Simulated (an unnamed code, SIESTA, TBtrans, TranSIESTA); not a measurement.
# Green-function transport: two Pd(111) faces with their outer planes 3.9 Å apart

A study of how the conductance of two Pd(111) faces with their outer planes 3.9 Å apart changes with the level of theory. The current runs along the third cell vector; the first and last atoms are layers of the leads.

Program: SIESTA 5.4.2, TranSIESTA 5.4.2, TBtrans 5.4.2 and the unnamed code. Level of theory: PBE, numerical atomic orbitals (DZP), PseudoDojo norm-conserving files converted to PSML; other levels are named step by step, in the first sound run; inputs show where later runs differ. Results are calculated unless marked as measured.

Report form: the programs' logs are mostly left out.

In doubt: a PseudoDojo file used here is known to give poor structures and forces (steps 2, 3, 4, 6), which bears on pressures, cells, forces and phonons.

### 1. Set-up

The cell holds 12 atoms: 12 Pd. Cell: a = 2.786 Å, b = 2.786 Å, c = 28.922 Å, α = 90.0°, β = 90.0°, γ = 60.0°. Regions: left electrode layer, 3 atoms (3 Pd); scattering region, 6 atoms (6 Pd); right electrode layer, 3 atoms (3 Pd). The structure's axis is c.

Coordinates:

```
Pd
1.0
     2.78600    0.00000    0.00000
     1.39300    2.41275    0.00000
     0.00000    0.00000   28.92236
Pd
12
Direct
  0.00000 0.00000 0.03933
  0.33333 0.33333 0.11798
  0.66667 0.66667 0.19663
  0.00000 0.00000 0.27528
  0.33333 0.33333 0.35393
  0.66667 0.66667 0.43258
  0.00000 0.00000 0.56742
  0.33333 0.33333 0.64607
  0.66667 0.66667 0.72472
  0.00000 0.00000 0.80337
  0.33333 0.33333 0.88202
  0.66667 0.66667 0.96067
```

### 2. The electrode

First the electrode alone: a periodic run of one principal layer, saved for the self-energies. Its Fermi level is the reference for all that follows.

ELEC.fdf reads:

```
SystemLabel ELEC
NumberOfAtoms 3
NumberOfSpecies 1
%block ChemicalSpeciesLabel
  1 46 Pd
%endblock ChemicalSpeciesLabel
LatticeConstant 1.0 Ang
%block LatticeVectors
  2.786001 0.000000 0.000000
  1.393000 2.412747 0.000000
  0.000000 0.000000 6.824280
%endblock LatticeVectors
AtomicCoordinatesFormat Ang
%block AtomicCoordinatesAndAtomicSpecies
  0.000000 0.000000 1.137380 1
  1.393000 0.804249 3.412140 1
  2.786001 1.608498 5.686900 1
%endblock AtomicCoordinatesAndAtomicSpecies
XC.Functional GGA
XC.Authors PBE
PAO.BasisSize DZP
PAO.EnergyShift 0.01 Ry
PAO.SplitNorm 0.15
Mesh.Cutoff 300 Ry
ElectronicTemperature 300 K
Spin non-polarized
MaxSCFIterations 200
SCF.MustConverge true
SCF.DM.Tolerance 0.0001
SCF.H.Tolerance 0.001 eV
SCF.Mixer.Method Pulay
SCF.Mixer.Weight 0.05
SCF.Mixer.History 10
WriteMullikenPop 1
%block kgrid.MonkhorstPack
  10 0 0 0.0
  0 10 0 0.0
  0 0 14 0.0
%endblock kgrid.MonkhorstPack
Diag.ParallelOverK true
TS.HS.Save true
```

The run is started by

```sh
> OMP_NUM_THREADS=1 mpirun -n 4 siesta ELEC.fdf > dzp.lead.out
```

Numbers from this step:

```yaml
free_energy: -11057.6030 eV
fermi_energy: -5.537 eV
orbitals: 57
largest_coupling_past_the_next_principal_layer: 0 eV
```

SIESTA lists orbital radii in bohr. The longest on the lead's atoms, 7.50 bohr, is 3.97 Å, so two such orbitals overlap up to 7.94 Å; the nearest atoms of layers two apart are 9.24 Å apart. The projectors of the pseudopotentials let the Hamiltonian reach a little farther than the overlap.

The open system couples each principal layer to its neighbours alone. The stored Hamiltonian has no element past the next layer.

### 3. The junction at zero bias, case PBE, DZP

This step: PBE, numerical atomic orbitals (DZP), PseudoDojo norm-conserving files converted to PSML; open system by non-equilibrium Green functions (TranSIESTA 5.4.2).

Now the junction itself. A periodic cycle gives a start, then the density is found from Green functions with open boundaries, summed on a complex contour that starts below the deepest valence shell.

DEV.fdf reads:

```
SystemLabel DEV
NumberOfAtoms 12
NumberOfSpecies 1
%block ChemicalSpeciesLabel
  1 46 Pd
%endblock ChemicalSpeciesLabel
LatticeConstant 1.0 Ang
%block LatticeVectors
  2.786001 0.000000 0.000000
  1.393000 2.412747 0.000000
  0.000000 0.000000 28.922361
%endblock LatticeVectors
AtomicCoordinatesFormat Ang
%block AtomicCoordinatesAndAtomicSpecies
  0.000000 0.000000 1.137380 1
  1.393000 0.804249 3.412140 1
  2.786001 1.608498 5.686900 1
  0.000000 0.000000 7.961660 1
  1.393000 0.804249 10.236420 1
  2.786001 1.608498 12.511180 1
  0.000000 0.000000 16.411180 1
  1.393000 0.804249 18.685940 1
  2.786001 1.608498 20.960700 1
  0.000000 0.000000 23.235461 1
  1.393000 0.804249 25.510221 1
  2.786001 1.608498 27.784981 1
%endblock AtomicCoordinatesAndAtomicSpecies
XC.Functional GGA
XC.Authors PBE
PAO.BasisSize DZP
PAO.EnergyShift 0.01 Ry
PAO.SplitNorm 0.15
Mesh.Cutoff 300 Ry
ElectronicTemperature 300 K
Spin non-polarized
MaxSCFIterations 200
SCF.MustConverge true
SCF.DM.Tolerance 0.002
SCF.H.Tolerance 0.03 eV
TS.SCF.DM.Tolerance 0.0001
TS.SCF.H.Tolerance 2.205e-04 Ry
SCF.Mixer.Method Pulay
SCF.Mixer.Weight 0.05
SCF.Mixer.History 10
WriteMullikenPop 1
%block kgrid.MonkhorstPack
  10 0 0 0.0
  0 10 0 0.0
  0 0 2 0.0
%endblock kgrid.MonkhorstPack
%block TS.Elecs
  Left
  Right
%endblock TS.Elecs
%block TS.Elec.Left
  HS ELEC.TSHS
  chemical-potential Left
  semi-inf-direction -A3
  electrode-position 1
  bulk true
  Eta 0.0001 eV
  Out-of-core true
  tbt.Out-of-core false
%endblock TS.Elec.Left
%block TS.Elec.Right
  HS ELEC.TSHS
  chemical-potential Right
  semi-inf-direction +A3
  electrode-position end -1
  bulk true
  Eta 0.0001 eV
  Out-of-core true
  tbt.Out-of-core false
%endblock TS.Elec.Right
%block TS.ChemPots
  Left
  Right
%endblock TS.ChemPots
%block TS.ChemPot.Left
  mu V/2
  contour.eq
    begin
      C-Left
      T-Left
    end
%endblock TS.ChemPot.Left
%block TS.Contour.C-Left
  part circle
  from -110.0 eV + V/2 to -10 kT + V/2
  points 40
  method g-legendre
%endblock TS.Contour.C-Left
%block TS.Contour.T-Left
  part tail
  from prev to inf
  points 10
  method g-fermi
%endblock TS.Contour.T-Left
%block TS.ChemPot.Right
  mu -V/2
  contour.eq
    begin
      C-Right
      T-Right
    end
%endblock TS.ChemPot.Right
%block TS.Contour.C-Right
  part circle
  from -110.0 eV - V/2 to -10 kT - V/2
  points 40
  method g-legendre
%endblock TS.Contour.C-Right
%block TS.Contour.T-Right
  part tail
  from prev to inf
  points 10
  method g-fermi
%endblock TS.Contour.T-Right
TS.Elecs.Neglect.Principal true
TS.Contours.Eq.Pole 2.5 eV
%block TS.Contours.nEq
  neq
%endblock TS.Contours.nEq
%block TS.Contour.nEq.neq
  part line
  from -|V|/2 - 5 kT to |V|/2 + 5 kT
  delta 0.02 eV
  method mid-rule
%endblock TS.Contour.nEq.neq
Diag.ParallelOverK true
SaveElectrostaticPotential true
DM.UseSaveDM true
SolutionMethod transiesta
TS.Voltage 0 eV
TS.SCF.dQ.Converge false
TS.Contours.nEq.Eta 0.005 eV
```

The run is started by

```sh
> OMP_NUM_THREADS=1 mpirun -n 4 siesta DEV.fdf > dzp.scf0.out
```

This step gave:

- orbitals: 228
- excess charge of the open region: 0.00145 e

The open region is not held to a fixed charge; it ends 0.0014 electron over neutrality, which is small.

### 4. Transmission at zero bias, case PBE, DZP

This step: PBE, numerical atomic orbitals (DZP), PseudoDojo norm-conserving files converted to PSML; open system by non-equilibrium Green functions (TBtrans 5.4.2).

T(E) comes from the Green function of the saved Hamiltonian with both leads attached, energy by energy.

TBT.fdf reads:

```
TS.Voltage 0 eV
%block TBT.k
  18 0 0 0.0
  0 18 0 0.0
  0 0 1 0.0
%endblock TBT.k
%block TBT.Contour.line
  from -1.02 eV to 1.02 eV
  delta 0.04 eV
  method mid-rule
%endblock TBT.Contour.line
TBT.T.Bulk true
TBT.DOS.Gf true
TBT.T.Eig 0
TBT.Elecs.Eta 0.0001 eV
%include DEV.fdf
```

The run is started by

```sh
> OMP_NUM_THREADS=1 mpirun -n 4 tbtrans TBT.fdf > dzp.tbt0.out
```

Numbers from this step:

| Property | Result |
| --- | --- |
| transmission at the Fermi level | 0.3021 |
| open channels of the lead | 1.390 |
| conductance | 0.3026 G₀ |
| conductance per area | 3.49e14 S/m² |
| thermopower | 10.44 μV/K |

One spin. The transmission by energy, zero at the Fermi level:

```csv
energy (eV),transmission
-1.000,0.317
-0.960,0.312
-0.880,0.360
-0.840,0.432
-0.800,0.397
-0.720,0.421
-0.680,0.458
-0.640,0.446
-0.560,0.398
-0.520,0.414
-0.440,0.397
-0.400,0.400
-0.360,0.394
-0.280,0.454
-0.240,0.414
-0.200,0.386
-0.160,0.412
-0.120,0.374
-0.080,0.353
-0.040,0.309
0.000,0.302
0.040,0.287
0.080,0.281
0.120,0.239
0.200,0.218
0.240,0.215
0.280,0.210
0.360,0.211
0.400,0.212
0.440,0.213
0.520,0.214
0.560,0.215
0.640,0.232
0.680,0.238
0.720,0.242
0.800,0.248
0.840,0.251
0.880,0.253
0.960,0.259
1.000,0.261
```

At the mean Fermi level; k in fractions of b1, b2. Transmission by k, the first 40 of 164 rows:

| k1 | k2 | weight | t |
| --- | --- | --- | --- |
| -0.4444 | 4.30e-17 | 0.006173 | 0.1615 |
| -0.3889 | 1.05e-17 | 0.006173 | 0.1119 |
| -0.3333 | 1.33e-17 | 0.006173 | 0.269 |
| -0.2778 | -1.48e-18 | 0.006173 | 0.4357 |
| -0.2222 | 2.15e-17 | 0.006173 | 0.552 |
| -0.1667 | 6.67e-18 | 0.006173 | 0.6712 |
| -0.1111 | 1.08e-17 | 0.006173 | 0.7892 |
| -0.05556 | 5.38e-18 | 0.006173 | 0.9148 |
| 0 | 0 | 0.003086 | 0.8051 |
| 0.5 | 1.16e-19 | 0.003086 | 0.1603 |
| -0.4444 | 0.05556 | 0.006173 | 0.08229 |
| -0.3889 | 0.05556 | 0.006173 | 0.3286 |
| -0.3333 | 0.05556 | 0.006173 | 0.05974 |
| -0.2778 | 0.05556 | 0.006173 | 0.4103 |
| -0.2222 | 0.05556 | 0.006173 | 0.4795 |
| -0.1667 | 0.05556 | 0.006173 | 0.5663 |
| -0.1111 | 0.05556 | 0.006173 | 0.6722 |
| -0.05556 | 0.05556 | 0.006173 | 0.8081 |
| 0 | 0.05556 | 0.006173 | 0.9148 |
| 0.05556 | 0.05556 | 0.006173 | 0.9148 |
| 0.1111 | 0.05556 | 0.006173 | 0.8082 |
| 0.1667 | 0.05556 | 0.006173 | 0.6722 |
| 0.2222 | 0.05556 | 0.006173 | 0.5663 |
| 0.2778 | 0.05556 | 0.006173 | 0.4795 |
| 0.3333 | 0.05556 | 0.006173 | 0.4103 |
| 0.3889 | 0.05556 | 0.006173 | 0.05969 |
| 0.4444 | 0.05556 | 0.006173 | 0.328 |
| 0.5 | 0.05556 | 0.006173 | 0.08215 |
| -0.4444 | 0.1111 | 0.006173 | 0.0548 |
| -0.3889 | 0.1111 | 0.006173 | 0.1826 |
| -0.3333 | 0.1111 | 0.006173 | 0.4672 |
| -0.2778 | 0.1111 | 0.006173 | 0.09126 |
| -0.2222 | 0.1111 | 0.006173 | 0.359 |
| -0.1667 | 0.1111 | 0.006173 | 0.4643 |
| -0.1111 | 0.1111 | 0.006173 | 0.5565 |
| -0.05556 | 0.1111 | 0.006173 | 0.6722 |
| 0 | 0.1111 | 0.006173 | 0.7893 |
| 0.05556 | 0.1111 | 0.006173 | 0.8082 |
| 0.1111 | 0.1111 | 0.006173 | 0.7892 |
| 0.1667 | 0.1111 | 0.006173 | 0.6722 |

Mulliken DOS an atom, one spin over height of the atomic layer and energy from the Fermi level.

Values in states/eV, 22 rows by 6 columns, each cell a mean:
```
0.09 0.08 0.11 0.11 0.08 0.09
0.09 0.09 0.11 0.11 0.09 0.09
0.08 0.09 0.12 0.12 0.09 0.08
0.08 0.10 0.14 0.14 0.10 0.08
0.11 0.16 0.19 0.19 0.16 0.11
0.24 0.23 0.18 0.18 0.23 0.24
0.13 0.13 0.12 0.12 0.13 0.13
0.10 0.10 0.11 0.11 0.10 0.10
0.33 0.30 0.37 0.37 0.30 0.33
0.78 0.73 0.70 0.70 0.73 0.78
1.10 1.20 0.97 0.97 1.20 1.10
1.71 1.64 1.46 1.46 1.64 1.71
1.85 1.76 1.72 1.72 1.76 1.85
1.19 1.44 1.56 1.56 1.44 1.19
0.92 1.19 1.38 1.38 1.19 0.92
0.80 0.89 1.30 1.30 0.89 0.80
0.76 0.77 1.14 1.14 0.77 0.76
0.87 0.91 1.25 1.25 0.91 0.87
0.90 0.98 1.31 1.31 0.98 0.90
0.79 0.87 1.29 1.29 0.87 0.79
0.77 0.86 1.42 1.42 0.86 0.77
0.82 0.73 1.16 1.16 0.73 0.82
```
Columns: height of the atomic layer (Å) from 7.96 to 21.0 (not evenly spaced); rows upwards: energy from the Fermi level (eV) from -1 to 1.

One spin. Open channels of the lead against energy, zero at the Fermi level:

energy (eV), open channels of the lead and a bar from the least value:
```
   -1.000       1.87 ###########################
   -0.920       1.76 #########################
   -0.880       1.72 ########################
   -0.800       1.79 #########################
   -0.720       1.91 ############################
   -0.640       1.89 ###########################
   -0.600       1.87 ###########################
   -0.520       1.74 ########################
   -0.440       1.89 ###########################
   -0.360       1.93 ############################
   -0.320       1.91 ############################
   -0.240       2.02 ##############################
   -0.160       2.03 ##############################
   -0.120       1.94 ############################
   -0.040       1.58 #####################
    0.000       1.39 ##################
    0.040       1.15 #############
    0.120       0.91 ########
    0.160       0.87 ########
    0.240       0.61 ###
    0.320       0.48 
    0.360       0.48 
    0.440       0.52 #
    0.520       0.52 #
    0.600       0.52 #
    0.640       0.52 #
    0.720       0.52 #
    0.800       0.58 ##
    0.880       0.58 ##
    0.920       0.58 ##
    1.000       0.58 ##
```

One spin; device region. Table of density of states, device by energy, zero at the Fermi level; read off at these points:

energy (eV), density of states, device (states/eV) and a bar:
```
   -1.000        5.3 #############
   -0.920        5.8 ###############
   -0.880        6.1 ################
   -0.800        5.5 ##############
   -0.720        5.8 ###############
   -0.680        6.9 ##################
   -0.640        6.7 #################
   -0.600        6.0 ###############
   -0.520        5.5 ##############
   -0.440        5.9 ###############
   -0.360        6.8 ##################
   -0.320        7.0 ##################
   -0.240        8.1 #####################
   -0.160       11.2 ##############################
   -0.120       10.2 ###########################
   -0.040        9.3 ########################
    0.000        8.1 #####################
    0.040        6.6 #################
    0.120        4.6 ###########
    0.160        4.3 ###########
    0.240        1.9 ####
    0.320        0.6 
    0.360        0.7 
    0.440        0.9 #
    0.520        1.6 ###
    0.600        0.9 #
    0.640        0.7 
    0.720        0.6 
    0.800        0.6 
    0.880        0.6 
    0.920        0.6 
    1.000        0.6
```

The conductance is 0.303 G0. By hand: With G0 = 2e²/h = 77.48 µS, G = 0.303 × 77.48 µS = 23.4 µS, a resistance of 42.6 kΩ a cell. Mott's formula S = −(π²k²T/3e) d ln T/dE has the factor 7.33 µV/K × eV at 300 K; T(−0.05 eV) = 0.3201 and T(+0.05 eV) = 0.2854 give a slope of -1.15 per eV and S ≈ 8.40 µV/K, against 10.4 from the full integral. Per area that is a resistance of 0.00287 Ω µm², or 2.24 fΩ m² once the contact resistance of the lead's 1.383 channels (thermal mean) is taken off.

### 5. The same cell by plane waves

This step: PBE, plane waves with PAW; transmission by layers (unnamed code).

Plane waves have no basis tied to the atoms, so this run checks the orbital bases from outside. It uses PAW potentials and a periodic cell whose end atoms stand for the leads. Level: PBE, plane waves with PAW; transmission by layers.

input.yaml reads:

```yaml
crystal:
  lattice:
    - [2.7860007179, 0.0, 0.0]
    - [1.3930003589, 2.4127473966, 0.0]
    - [0.0, 0.0, 28.9223606667]
  atoms:
    - { symbol: Pd, position: [0.0, 0.0, 0.0393252834] }
    - { symbol: Pd, position: [0.333333333, 0.333333333, 0.1179758503] }
    - { symbol: Pd, position: [0.666666667, 0.666666667, 0.1966264171] }
    - { symbol: Pd, position: [0.0, 0.0, 0.2752769839] }
    - { symbol: Pd, position: [0.333333333, 0.333333333, 0.3539275508] }
    - { symbol: Pd, position: [0.666666667, 0.666666667, 0.4325781176] }
    - { symbol: Pd, position: [0.0, 0.0, 0.5674218824] }
    - { symbol: Pd, position: [0.333333333, 0.333333333, 0.6460724492] }
    - { symbol: Pd, position: [0.666666667, 0.666666667, 0.7247230161] }
    - { symbol: Pd, position: [0.0, 0.0, 0.8033735829] }
    - { symbol: Pd, position: [0.333333333, 0.333333333, 0.8820241497] }
    - { symbol: Pd, position: [0.666666667, 0.666666667, 0.9606747166] }
kpoints:
  mp_grid: { grid: [10, 10, 1] }
hamiltonian:
  xc: pbe
scf:
  occupations: { method: fermi_dirac, width: 0.05 }
output:
  transmission: { leads: [[0, 3]], e_range: [-1.0, 1.0], de: 0.04, kmesh: [18, 18] }
  write_potential: true
  write_density: true
  volumetric_format: npy
```

The run is started by

```sh
> dft run input.yaml --threads 4 --pin off --max-ram 7168MiB --backend cpu --events-out ev --progress --plain --runs-dir out
```

Wall time 97 s (4 threads); peak memory 0.82 GiB; 3.7 min of CPU time.

Numbers from this step:

```yaml
free_energy: -83673.3817 eV
transmission_at_the_fermi_level: 0.2964
```

One spin. Transmission against energy, zero at the Fermi level:

| energy (eV) | transmission |
| --- | --- |
| -1.000 | 0.308 |
| -0.920 | 0.347 |
| -0.880 | 0.424 |
| -0.800 | 0.400 |
| -0.720 | 0.456 |
| -0.600 | 0.416 |
| -0.520 | 0.413 |
| -0.440 | 0.401 |
| -0.320 | 0.442 |
| -0.280 | 0.458 |
| -0.240 | 0.408 |
| -0.160 | 0.421 |
| -0.040 | 0.309 |
| 0.000 | 0.296 |
| 0.040 | 0.307 |
| 0.160 | 0.239 |
| 0.240 | 0.226 |
| 0.320 | 0.222 |
| 0.440 | 0.224 |
| 0.520 | 0.228 |
| 0.600 | 0.245 |
| 0.720 | 0.258 |
| 0.800 | 0.263 |
| 0.920 | 0.273 |
| 1.000 | 0.277 |

One spin. The open channels of the lead by energy, zero at the Fermi level:

```
energy (eV)  open channels of the lead
     -1.000                       1.76
     -0.960                       1.74
     -0.880                       1.72
     -0.840                       1.76
     -0.800                       1.83
     -0.720                       1.91
     -0.680                       1.81
     -0.640                       1.87
     -0.560                       1.74
     -0.520                       1.74
     -0.440                       1.85
     -0.400                       1.87
     -0.360                       1.93
     -0.280                       1.96
     -0.240                       1.98
     -0.200                       2.13
     -0.120                       1.87
     -0.080                       1.83
     -0.040                       1.58
      0.000                       1.43
      0.040                       1.19
      0.080                       1.00
      0.120                      0.910
      0.200                      0.744
      0.240                      0.651
      0.280                      0.485
      0.360                      0.522
      0.400                      0.522
      0.440                      0.596
      0.520                      0.522
      0.560                      0.540
      0.640                      0.540
      0.680                      0.577
      0.720                      0.577
      0.800                      0.577
      0.840                      0.577
      0.880                      0.577
      0.960                      0.614
      1.000                      0.614
```

The transmission at the Fermi level is 0.296.

At the Fermi level the transmission is 0.296.

### 6. Self-consistent junction, 0 V, case periodic cell

This step: PBE, numerical atomic orbitals (DZP), PseudoDojo norm-conserving files converted to PSML; periodic run of the junction (SIESTA 5.4.2).

Changed here: periodic cell. A periodic run needs no contour and no self-energies in its cycle; at zero bias it agrees with the open one where the leads screen well.

DEV.fdf: that of step 3 with these lines changed.

```diff
@@ -37,6 +37,4 @@
 SCF.MustConverge true
-SCF.DM.Tolerance 0.002
-SCF.H.Tolerance 0.03 eV
-TS.SCF.DM.Tolerance 0.0001
-TS.SCF.H.Tolerance 2.205e-04 Ry
+SCF.DM.Tolerance 0.0001
+SCF.H.Tolerance 0.001 eV
 SCF.Mixer.Method Pulay
@@ -132,5 +130,3 @@
 DM.UseSaveDM true
-SolutionMethod transiesta
-TS.Voltage 0 eV
-TS.SCF.dQ.Converge false
-TS.Contours.nEq.Eta 0.005 eV
+SolutionMethod diagon
+TS.HS.Save true
```

The run is started by

```sh
> OMP_NUM_THREADS=1 mpirun -n 4 siesta DEV.fdf > periodic.scf0.out
```

Counted from each run's Fermi level, the end layer's on-site energies lie 0.0062 eV from those of the bulk electrode, a small step on average.

(Continued in part 2 of 3.)

[Logs are printed without paths, hosts, clocks, repeated set-up lines and the standing remarks that a program may print on its own settings, such as how far it seeks lower states.]

[Hosts, paths, dates, database ids (printed as entryN), source tags and the programs' standing remarks are cut or masked in the printed files.]
